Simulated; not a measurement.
Computed results, one entry a study.

```cif
data_as2se3
_symmetry_space_group_name_H-M 'P 1'
_symmetry_Int_Tables_number 1
_cell_length_a 9.4268
_cell_length_b 9.4268
_cell_length_c 9.4268
_cell_angle_alpha 90.000
_cell_angle_beta 90.000
_cell_angle_gamma 90.000
_cell_volume 837.70
loop_
_atom_site_label
_atom_site_type_symbol
_atom_site_fract_x
_atom_site_fract_y
_atom_site_fract_z
_atom_site_occupancy
As1 As 0.50647 0.55323 0.29307 1
As2 As 0.42893 0.96184 0.69440 1
As3 As 0.80531 0.36634 0.69276 1
As4 As 0.22553 0.01544 0.85179 1
As5 As 0.68058 0.18014 0.35960 1
As6 As 0.19579 0.01319 0.42957 1
As7 As 0.04439 0.66378 0.86664 1
As8 As 0.85221 0.39866 0.43320 1
As9 As 0.19429 0.49279 0.71880 1
As10 As 0.47175 0.23301 0.89222 1
As11 As 0.64688 0.99478 0.01650 1
As12 As 0.56424 0.71932 0.48524 1
Se13 Se 0.35464 0.45748 0.92165 1
Se14 Se 0.86052 0.65943 0.41320 1
Se15 Se 0.40147 0.15206 0.48366 1
Se16 Se 0.36051 0.80323 0.91381 1
Se17 Se 0.82606 0.05109 0.18701 1
Se18 Se 0.23142 0.97108 0.18563 1
Se19 Se 0.02712 0.88805 0.74355 1
Se20 Se 0.62395 0.73798 0.07144 1
Se21 Se 0.17157 0.39399 0.20061 1
Se22 Se 0.82587 0.62698 0.73528 1
Se23 Se 0.78647 0.08740 0.55887 1
Se24 Se 0.30689 0.78781 0.54406 1
Se25 Se 0.44668 0.14073 0.12521 1
Se26 Se 0.09874 0.31891 0.43072 1
Se27 Se 0.03683 0.30217 0.79131 1
Se28 Se 0.51298 0.47392 0.54464 1
Se29 Se 0.26262 0.62097 0.25275 1
Se30 Se 0.85250 0.66869 0.15163 1
_calc_subject 'Amorphous As2Se3: valence band and core levels'
_calc_method 'DFT, PBEsol, plane-wave PAW, default files, scalar-relativistic'
_calc_program 'unnamed code'
_calc_settings_of_one_run 'cutoff 420 eV, 2×2×2 k-mesh, Fermi-Dirac occupations, smearing width 0.03 eV, photon energies (21.2, 40.8, 1486.7, 8047.8, 9251.7) eV, gaussian fwhm 0.6 eV, lorentzian fwhm at zero 0.1 eV, sample temperature 20 K, light linear, analyser angle 10 deg from the beam (unpolarised) or the polarisation (linear), emission gaussian fwhm 0.8 eV, DOS method Gaussian, paw'
_calc_cost '7 runs, 39 min in all on 4 threads of Arm Neoverse V1, shared host (the runs of this entry)'
_calc_notes 'The dynamics last under a picosecond in a cell of a few dozen atoms, so the model holds more coordination defects than a real glass, and only a few sites got holes.'
_calc_strongest_listed_peak_within_13_ev_of_the_zero_at_1486p7_ev '1.2 eV binding, mostly Se 4p'
_calc_strongest_listed_peak_within_13_ev_of_the_zero_at_21p2_ev '1.2 eV binding, mostly Se 4p'
_calc_spread_of_the_as_level_over_the_listed_sites '0.31 eV'
_calc_spread_of_the_se_level_over_the_listed_sites '0.66 eV'
```

[Logs are printed without paths, hosts, clocks, repeated set-up lines and the standing remarks that a program may print on its own settings, such as how far it seeks lower states.]

[Hosts, paths, dates, database ids (printed as entryN), source tags and the programs' standing remarks are cut or masked in the printed files.]

[Maps of the electrostatic potential energy from the program leave out the sawtooth potential of an applied field or a dipole correction, so their vacuum need not be flat; work functions include it.]
